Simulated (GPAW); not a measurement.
## CO/Mo(110): dipole along the normal against field, fitted and tested on a withheld row

System: CO/Mo(110), 4 Mo, 1 C and 1 O in the cell. Cell as run: a = 2.728, b = 2.728, c = 23.518 Å, angles 90.0, 90.0, 70.5°, 6 atoms. From the study “CO/Mo(110) in an electric field”.

Method: GPAW, PAW setups; slab in vacuum, relaxation; induced dipole against applied field (GPAW 26.7.0). Settings shared by all rows: cutoff 500 eV. The in-plane lattice was kept as typed, which isn't the functional's own and leaves some strain; spin-orbit coupling and temperature are left out.

Results; the value marked ? is withheld:

```
field (V/Å)  dipole along the normal (e·Å)
       -0.2                        -0.1932
       -0.1                        -0.1472
      -0.05                        -0.1242
          0                              ?
       0.05                        -0.0781
        0.1                        -0.0550
        0.2                        -0.0087
        0.3                         0.0376
```

Q: Fit the rows given and predict the dipole along the normal at field = 0 V/Å.

**Law.** In a weak field the induced dipole is proportional to the field, so the points should lie on a straight line whose intercept is the permanent dipole. In symbols, p = c0 + c1 F, with dipole along the normal in e·Å.

**Fit.** Least squares on 7 rows: the means are 0.0428571 for F and -0.0812571 for the value; the sums about the means are Sxx = 0.182143 and Sxy = 0.0840821. So c1 = Sxy/Sxx = 0.461627 and c0 = -0.0812571 − c1 × 0.0428571 = -0.101041.

```
field (V/Å)  computed       fit  computed − fit
       -0.2   -0.1932  -0.19337         0.00017
       -0.1   -0.1472  -0.14720         0.00000
      -0.05   -0.1242  -0.12412        -0.00008
       0.05   -0.0781  -0.07796        -0.00014
        0.1   -0.0550  -0.05488        -0.00012
        0.2   -0.0087  -0.00872         0.00002
        0.3    0.0376   0.03745         0.00015
```

The slope, 0.462 e Å²/V, is the response of the cell; times 14.40 eV Å it is a polarisability volume α of 6.65 Å³. Over the cell's area of 7.016 Å², 4πα/A = 11.9 Å, which in a slab model is d (1 − 1/ε).

**Prediction.** At field = 0 V/Å the law predicts -0.10104 e·Å. The computed value is -0.1007 e·Å, 0.00034 above the prediction (0.3 % of it). The row lies between fitted rows, so this is an interpolation. The miss is 3 times the rms residual of the fit, 0.00011.

Measured cost of this study's runs, whether or not they are used above (GPAW, whole script, PBE, Mo4CO, 6 atoms, k-mesh 12×12, cutoff 500 eV): 8 runs, 3.6 to 6.3 min each, on 1 thread of Intel Xeon Platinum 8488C (Sapphire Rapids), shared host.

[Logs are printed without paths, hosts, clocks, repeated set-up lines and the standing remarks that a program may print on its own settings, such as how far it seeks lower states.]

[Hosts, paths, dates, database ids (printed as entryN), source tags and the programs' standing remarks are cut or masked in the printed files.]
